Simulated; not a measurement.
## Changing one interface of CoSi2/GaP/NiSi2

Aim: how does a layer inserted at one face change the conductance of CoSi2/GaP/NiSi2? The lower electrode is CoSi2 fluorite(111) turned by 180 degrees (type B), the upper one NiSi2 fluorite(111); the barrier is GaP zinc blende(111) (whole bilayers). In the first transport cell, after relaxation, the nearest pair of electrode and barrier is Si–P at 2.30 Å, along the normal, at the lower face and Si–Ga at 2.47 Å, along the normal, at the upper one. Added layers are forced onto the same net, whatever their own spacing. All share a net of side 3.843 Å, which strains the lower electrode by +1.4 %, the upper one by +0.1 % and the barrier by -1.4 %, against typed lattice constants near PBE's. The first steps treat the bulk electrodes alone.

Calculated with an electronic-structure code; PBE DFT, plane waves, PAW files, in the first sound run; inputs show where later runs differ.

This is a report of a sequence of runs, with most program output left out.

## 1. The structure

The structure is trigonal, space group R-3m (No. 166). The conventional cell has a = 3.843 Å, b = 3.843 Å, c = 9.193 Å, α = 90.00°, β = 90.00°, γ = 120.00°. Nearest to Si lie 4 Co at 2.30 to 2.35 Å. Co has 8 Si at 2.30 to 2.35 Å nearest. Farther neighbours are not listed.

## 2. Layer spacing of the electrode

The electrode is held to the junction's net and relaxed along the normal; its spacing is used for the ideal lead layers.

Input file input.yaml:

```yaml
crystal:
  lattice:
    - [3.843, 0.0, 0.0]
    - [-1.9215, 3.3281356267, 0.0]
    - [0.0, 0.0, 9.1930746015]
  atoms:
    - { symbol: Si, position: [0.0, 0.0, 0.0] }
    - { symbol: Co, position: [0.6666666667, 0.3333333333, 0.0833333333] }
    - { symbol: Si, position: [0.3333333333, 0.6666666667, 0.1666666667] }
    - { symbol: Si, position: [0.6666666667, 0.3333333333, 0.3333333333] }
    - { symbol: Co, position: [0.3333333333, 0.6666666667, 0.4166666667] }
    - { symbol: Si, position: [0.0, 0.0, 0.5] }
    - { symbol: Si, position: [0.3333333333, 0.6666666667, 0.6666666667] }
    - { symbol: Co, position: [0.0, 0.0, 0.75] }
    - { symbol: Si, position: [0.6666666667, 0.3333333333, 0.8333333333] }
kpoints:
  mp_grid: { grid: [12, 12, 3] }
scf:
  occupations: { method: fermi_dirac, width: 0.1 }
  max_iter: 150
hamiltonian:
  xc: pbe
relax:
  f_tol: 0.01
  max_steps: 40
  cell: { fix: [a, b, angles] }
```

On the command line:

```sh
> dft run input.yaml --threads 8 --pin off --max-ram 24576MiB --backend cpu --events-out ev --progress --plain --runs-dir out
```

Elapsed: 12 s, on 8 threads of Arm Neoverse V2, shared host; peak memory 0.72 GiB.

This run has no spin polarisation, although Co can carry a moment.

Step by step:

```tsv
step	energy less that of the first step (eV)	largest force component (eV/Å)	pressure (GPa)	volume (Å³)
1	0.0000	0.2404	-2.93	117.58
2	-0.0093	0.1486	-3.00	117.59
3	-0.0151	0.0016	-2.93	117.52
4	-0.0151	0.0001	-3.03	117.59
5	-0.0151	0.0002	-3.00	117.57
6*	-0.0151	0.0002	-3.00	117.57
```

Relaxation steps marked * repeat the geometry before them on a plane-wave basis chosen anew for their cell, so energy and pressure can jump there.

Forces are held to the 36 operations that the run works with; a distortion that breaks them can't arise in this run.

```tsv
conventional cell, symmetrised	before	after	change
a (Å)	3.843	3.843	-0.0 %
b (Å)	3.843	3.843	-0.0 %
c (Å)	9.193	9.192	-0.0 %
volume (Å³/atom)	13.06	13.06	-0.0 %
```

The atoms that moved most (Å, as changes of fractional coordinates times the final cell):

```tsv
atom	dx	dy	dz	length
Si7	0.000	0.000	0.021	0.021
Si4	0.000	0.000	0.021	0.021
Si6	0.000	0.000	-0.021	0.021
Si1	0.000	0.000	0.021	0.021
Si3	0.000	0.000	-0.021	0.021
Si9	0.000	0.000	-0.021	0.021
```

This step gave:

```
free energy  : -19197.5552 eV
Fermi energy : 12.55 eV
pressure     : -3.003 GPa
```

The relaxation ends with a largest force component of 1.7e-4 eV/Å.

## 3. The strained electrode

System of this step: Si2Ni (NiSi2). Symmetry: Fm-3m, No. 225, cubic system. Conventional cell: a = 5.432 Å, b = 5.432 Å, c = 5.432 Å, α = 90.00°, β = 90.00°, γ = 90.00°. Nearest to Si lie 4 Ni at 2.35 Å. Nearest to Ni lie 8 Si at 2.35 Å. Farther neighbours are not listed. That group holds within 0.01 Å; judged at 0.001 Å it is R-3m (No. 166).

input.yaml, the sections that differ from step 2:

```yaml
crystal:
  lattice:
    - [3.843, 0.0, 0.0]
    - [-1.9215, 3.3281356267, 0.0]
    - [0.0, 0.0, 9.3991886476]
  atoms:
    - { symbol: Si, position: [0.0, 0.0, 0.0] }
    - { symbol: Ni, position: [0.3333333333, 0.6666666667, 0.0833333333] }
    - { symbol: Si, position: [0.6666666667, 0.3333333333, 0.1666666667] }
    - { symbol: Si, position: [0.3333333333, 0.6666666667, 0.3333333333] }
    - { symbol: Ni, position: [0.6666666667, 0.3333333333, 0.4166666667] }
    - { symbol: Si, position: [0.0, 0.0, 0.5] }
    - { symbol: Si, position: [0.6666666667, 0.3333333333, 0.6666666667] }
    - { symbol: Ni, position: [0.0, 0.0, 0.75] }
    - { symbol: Si, position: [0.3333333333, 0.6666666667, 0.8333333333] }
# kpoints, scf, hamiltonian, relax: as in step 2
```

Wall time 7.9 s (8 threads); peak memory 0.73 GiB.

This run has no spin polarisation, although Ni can carry a moment.

Step by step:

```tsv
step	energy less that of the first step (eV)	largest force component (eV/Å)	pressure (GPa)	volume (Å³)
1	0.0000	0.0223	1.01	120.22
2	-0.0058	0.0134	0.31	120.79
3	-0.0074	0.0010	-0.27	121.29
4*	-0.0077	0.0010	-0.27	121.29
```

Relaxation steps marked * repeat the geometry before them on a plane-wave basis chosen anew for their cell, so energy and pressure can jump there.

Forces are held to the 36 operations that the run works with; a distortion that breaks them can't arise in this run.

```tsv
cell as run	before	after	change
a (Å)	3.843	3.843	-0.0 %
b (Å)	3.843	3.843	-0.0 %
c (Å)	9.399	9.483	+0.9 %
volume (Å³/atom)	13.36	13.48	+0.9 %
```

This step gave:

```yaml
free_energy: -21337.2497 eV
fermi_energy: 12.84 eV
pressure: -0.2659 GPa
```

The relaxation ends with a largest force component of 9.9e-4 eV/Å.

## 4. Relaxation, 14 atoms

System of this step: CoSi2/GaP/NiSi2. The cell holds 14 atoms: 6 Si, 1 Co, 3 P, 3 Ga and 1 Ni. Cell: a = 3.843 Å, b = 3.843 Å, c = 34.033 Å, α = 90.0°, β = 90.0°, γ = 120.0°. Vacuum lies along c.

Tunnelling depends exponentially on distance, so the interfaces are relaxed first. A short slab in vacuum serves: only the barrier and the layers next to it are taken over, and later cells can add or drop layers in the barrier's middle. The dipole correction removes the field that unlike faces would set up across the vacuum.

Input file input.yaml:

```yaml
crystal:
  lattice:
    - [3.843, 0.0, 0.0]
    - [-1.9215, 3.3281356267, 0.0]
    - [0.0, 0.0, 34.0334817511]
  atoms:
    - { symbol: Si, position: [0.66666667, 0.33333333, 0.235062638] }
    - { symbol: Si, position: [0.0, 0.0, 0.2800823956] }
    - { symbol: Co, position: [0.66666667, 0.33333333, 0.3025922744] }
    - { symbol: Si, position: [0.33333333, 0.66666667, 0.3251021533] }
    - { symbol: P, position: [0.33333333, 0.66666667, 0.3906258636] }
    - { symbol: Ga, position: [0.66666667, 0.33333333, 0.4142172092] }
    - { symbol: P, position: [0.66666667, 0.33333333, 0.484991246] }
    - { symbol: Ga, position: [0.0, 0.0, 0.5085825916] }
    - { symbol: P, position: [0.0, 0.0, 0.5793566284] }
    - { symbol: Ga, position: [0.33333333, 0.66666667, 0.602947974] }
    - { symbol: Si, position: [0.33333333, 0.66666667, 0.6728791088] }
    - { symbol: Ni, position: [0.66666667, 0.33333333, 0.6958936721] }
    - { symbol: Si, position: [0.0, 0.0, 0.7189082354] }
    - { symbol: Si, position: [0.66666667, 0.33333333, 0.764937362] }
kpoints:
  mp_grid: { grid: [8, 8, 1] }
scf:
  occupations: { method: fermi_dirac, width: 0.1 }
  max_iter: 150
hamiltonian:
  xc: pbe
efield:
  axis: 3
  dipole_correction: true
relax:
  f_tol: 0.04
  max_steps: 60
output:
  forces: true
```

The job ended after 17 s (8 threads; peak memory 1.6 GiB).

This run has no spin polarisation, although Co and Ni can carry a moment.

The steps of the relaxation:

```tsv
step	energy less that of the first step (eV)	largest force component (eV/Å)
1	0.0000	1.0430
2	-0.0975	0.7188
3	-0.1420	0.1857
4	-0.1487	0.0682
5	-0.1497	0.0043
```

Forces are held to the 6 operations that the run works with; a distortion that breaks them can't arise in this run.

The atoms that moved most (Å):

```tsv
atom	dx	dy	dz	length
Co3	0.000	0.000	-0.179	0.179
Si13	0.000	0.000	0.129	0.129
Si11	0.000	0.000	0.081	0.081
Ni12	0.000	0.000	0.079	0.079
Si4	0.000	0.000	-0.073	0.073
Si1	0.000	0.000	-0.072	0.072
Si2	0.000	0.000	0.032	0.032
Si14	0.000	0.000	0.025	0.025
```

This step gave:

- free energy: -28397.5875 eV
- Fermi energy: 2.601 eV
- work function, upper face: 5.117 eV
- work function, lower face: 5.407 eV
- dipole moment: 0.02055 e·Å
- dipole field: 0.008543 V/Å

The largest force component on a free atom ends at 0.0043 eV/Å. The work functions of the outer faces are 5.41 and 5.12 eV.

## 5. The open system: T(E), inserted clean, atomic planes in the barrier 6

This step: PBE DFT, plane waves, PAW files; ballistic transmission by layer matching between semi-infinite leads.

System of this step: CoSi2/GaP/NiSi2. The cell holds 57 atoms: 9 Co, 34 Si, 3 P, 3 Ga and 8 Ni. Its edges and angles: a = 3.843 Å, b = 3.843 Å, c = 76.646 Å, α = 90.0°, β = 90.0°, γ = 120.0°. Regions: left electrode, 26 atoms (9 Co and 17 Si); barrier, 6 atoms (3 P and 3 Ga); right electrode, 25 atoms (17 Si and 8 Ni). Vacuum lies along c.

The relaxed core is set between ideal electrode layers (this cell holds 6 atomic planes between the electrodes; where that differs from the relaxed slab, whole periods were copied in or cut out without a new relaxation), which the solver continues as semi-infinite leads. A wide energy window on a coarse mesh (12×12) shows where the Fermi level lies against the barrier's bands; the projected density of states shows how far the metals' states reach in.

Input file input.yaml:

```yaml
crystal:
  lattice:
    - [3.843, 0.0, 0.0]
    - [-1.9215, 3.3281356267, 0.0]
    - [0.0, 0.0, 76.645528094]
  atoms:
    - { symbol: Co, position: [0.33333333, 0.66666667, 0.0913295293] }
    - { symbol: Si, position: [0.0, 0.0, 0.1010485842] }
    - { symbol: Si, position: [0.33333333, 0.66666667, 0.1215878504] }
    - { symbol: Co, position: [0.0, 0.0, 0.1313069054] }
    - { symbol: Si, position: [0.66666667, 0.33333333, 0.1410259604] }
    - { symbol: Si, position: [0.0, 0.0, 0.1615652266] }
    - { symbol: Co, position: [0.66666667, 0.33333333, 0.1712842816] }
    - { symbol: Si, position: [0.33333333, 0.66666667, 0.1810033366] }
[... 45 atom lines left out ...]
    - { symbol: Si, position: [0.66666667, 0.33333333, 0.867428837] }
    - { symbol: Ni, position: [0.0, 0.0, 0.8778557282] }
    - { symbol: Si, position: [0.33333333, 0.66666667, 0.8882826195] }
    - { symbol: Si, position: [0.0, 0.0, 0.9086704707] }
kpoints:
  mp_grid: { grid: [8, 8, 1] }
scf:
  occupations: { method: fermi_dirac, width: 0.1 }
  max_iter: 150
hamiltonian:
  xc: pbe
output:
  transmission:
    kmesh: [12, 12]
    e_range: [-4, 2]
    de: 0.1
    leads: [[11, 14], [43, 46]]
  dos: { projected: true, e_range: [-6, 5], de: 0.05 }
  write_potential: true
  write_density: true
  volumetric_format: npy
```

It took 4.1 min on 8 threads; peak memory 11 GiB.

Numbers from this step:

| Item | Value |
| --- | --- |
| free energy | -128105.4711 eV |
| Fermi energy | 8.817 eV |
| level to which the leads are filled | 0 eV from the Fermi level |
| transmission at the Fermi level (a spin, zone mean) | 0.05692 |
| channels of the lower lead | 1.271 |
| channels of the upper lead | 1.160 |
| potential step in the lower lead | 8.4 meV |
| potential step in the upper lead | 10.7 meV |

One spin. The transmission, zone mean by energy, zero at the Fermi level:

```tsv
energy (eV)	transmission, zone mean
-4.00	0.220
-3.70	0.246
-3.50	0.361
-3.40	0.292
-3.20	0.391
-3.10	0.282
-2.90	0.375
-2.60	0.280
-2.30	0.361
-2.00	0.397
-1.90	0.427
-1.70	0.322
-1.40	0.195
-1.10	0.0317
-0.90	0.0761
-0.60	0.0479
-0.30	0.0306
0.00	0.0569
0.30	0.0401
0.60	0.0333
0.90	0.00911
1.10	0.0473
1.40	0.0358
1.70	0.0486
2.00	0.199
```

One spin. Table of open channels, zone mean by energy, zero at the Fermi level:

```tsv
energy (eV)	lower lead	upper lead
-4.00	2.5	1.52
-3.80	2.03	1.31
-3.70	2.18	1.06
-3.50	1.88	1.55
-3.40	1.52	1.74
-3.20	1.40	2.29
-3.00	1.52	1.07
-2.90	1.52	1.34
-2.70	1.35	1.42
-2.50	1.23	1.67
-2.40	1.19	1.67
-2.20	1.40	1.76
-2.10	1.42	1.80
-1.90	1.43	1.84
-1.70	1.75	1.84
-1.60	1.94	1.72
-1.40	1.28	1.49
-1.20	1.63	1.40
-1.10	1.67	1.19
-0.90	1.63	1.02
-0.80	1.76	1.02
-0.60	1.94	0.854
-0.40	1.83	0.681
-0.30	1.62	0.701
-0.10	1.35	1.12
0.00	1.27	1.16
0.10	1.27	1.12
0.20	1.15	1.16
0.40	0.979	1.37
0.50	0.979	1.58
0.70	0.861	1.76
0.90	0.639	1.92
1.00	0.597	2.01
1.20	0.597	1.92
1.40	0.514	1.55
1.50	0.611	1.40
1.70	0.840	0.688
1.80	0.924	0.674
2.00	1.34	1.33
```

Transmission over k1 and k2. At 0.0000 eV from the Fermi level.

Ten even steps from '_' (0.000) to '@' (0.462):
```
________________________
____--______--__________
________....____________
______..--##--..________
______..##@@@@##..______
____--__--@@__@@--__--__
________..##@@@@##..____
__________..--##--..____
______________....______
____________--______--__
________________________
________________________
```
Columns: k1 (b1) from -0.5 to 0.417; rows upwards: k2 (b2) from -0.5 to 0.417.

Open channels of the lower lead over k1 and k2. At 0.0000 eV from the Fermi level.

Values, 12 rows by 12 columns:
```
0.00 1.00 1.00 1.00 1.00 1.00 1.00 0.00 0.00 0.00 0.00 0.00
1.00 1.00 2.00 2.00 1.00 2.00 2.00 1.00 1.00 0.00 0.00 0.00
1.00 1.00 2.00 2.00 2.00 2.00 2.00 2.00 1.00 1.00 0.00 0.00
1.00 1.00 1.00 2.00 3.00 3.00 3.00 2.00 1.00 1.00 1.00 0.00
0.00 1.00 2.00 2.00 3.00 3.00 3.00 3.00 2.00 2.00 1.00 0.00
0.00 1.00 2.00 2.00 3.00 3.00 3.00 3.00 3.00 2.00 2.00 1.00
0.00 0.00 1.00 2.00 2.00 3.00 3.00 3.00 3.00 2.00 2.00 1.00
1.00 0.00 1.00 1.00 1.00 2.00 3.00 3.00 3.00 2.00 1.00 1.00
1.00 0.00 0.00 1.00 1.00 2.00 2.00 2.00 2.00 2.00 2.00 1.00
1.00 0.00 0.00 0.00 1.00 1.00 2.00 2.00 1.00 2.00 2.00 1.00
0.00 0.00 0.00 0.00 0.00 0.00 1.00 1.00 1.00 1.00 1.00 1.00
0.00 0.00 1.00 1.00 1.00 0.00 0.00 0.00 1.00 1.00 1.00 0.00
```
Columns: k1 (b1) from -0.5 to 0.417; rows upwards: k2 (b2) from -0.5 to 0.417.

Open channels of the upper lead over k1 and k2. At 0.0000 eV from the Fermi level.

Values, 12 rows by 12 columns:
```
1.00 1.00 1.00 0.00 0.00 1.00 1.00 1.00 1.00 0.00 0.00 1.00
1.00 1.00 1.00 2.00 1.00 2.00 1.00 1.00 1.00 0.00 0.00 0.00
0.00 0.00 2.00 3.00 2.00 2.00 3.00 2.00 0.00 0.00 0.00 0.00
1.00 0.00 1.00 2.00 3.00 1.00 3.00 2.00 1.00 0.00 1.00 1.00
1.00 1.00 2.00 2.00 1.00 2.00 2.00 1.00 2.00 2.00 1.00 1.00
1.00 1.00 1.00 3.00 3.00 2.00 2.00 2.00 3.00 3.00 1.00 1.00
1.00 1.00 1.00 2.00 2.00 1.00 2.00 2.00 1.00 2.00 2.00 1.00
1.00 1.00 1.00 0.00 1.00 2.00 3.00 1.00 3.00 2.00 1.00 0.00
0.00 0.00 0.00 0.00 0.00 2.00 3.00 2.00 2.00 3.00 2.00 0.00
1.00 0.00 0.00 0.00 1.00 1.00 1.00 2.00 1.00 2.00 1.00 1.00
1.00 1.00 0.00 0.00 1.00 1.00 1.00 1.00 0.00 0.00 1.00 1.00
1.00 1.00 1.00 0.00 1.00 1.00 1.00 1.00 1.00 0.00 1.00 1.00
```
Columns: k1 (b1) from -0.5 to 0.417; rows upwards: k2 (b2) from -0.5 to 0.417.

Projected DOS an atom over height of the atomic layer and energy from the Fermi level. Layers: Co Si Si Co Si Si Co Si Si Co Si Si Co Si Si Co Si Si Co Si Si Co Si Si Co Si P Ga P Ga P Ga Si Ni Si Si Ni Si Si Ni Si Si Ni Si Si Ni Si Si Ni Si Si Ni Si Si Ni Si Si; projections on atoms miss part of the total, and the computed bands can run out at the top of the range; a column is the mean of 4 neighbouring layers, the last of those left over.

Ten even steps from '0' (0.05 states/eV) to '9' (2.88 states/eV), each cell a mean:
```
000000000000000
011011111000001
011111111011112
110000111111012
110001111111112
211111211111112
111110000000012
000000001111112
100000000111111
100000000000101
311111101000001
622321200000001
722523411000113
544744322111122
222321224222221
311211224422421
211212222955941
233333211422420
111111102322320
011111001433420
000000001222210
000000000111100
```
Columns: height of the atomic layer (Å) from 8.53 to 69.7 (not evenly spaced); rows upwards: energy from the Fermi level (eV) from -6 to 5.

At the Fermi level the transmission is 0.057, as a zone mean for one spin on this coarse mesh. At the Fermi level the layers of this cell's barrier hold from 0.051 to 0.16 states an eV and atom: none is empty there, through tails of the electrodes' states or through bands of its own. In the worse lead the potential repeats within 11 meV, which the program lets pass.

(Continued in part 2 of 3.)

[Logs are printed without paths, hosts, clocks, repeated set-up lines and the standing remarks that a program may print on its own settings, such as how far it seeks lower states.]

[Hosts, paths, dates, database ids (printed as entryN), source tags and the programs' standing remarks are cut or masked in the printed files.]
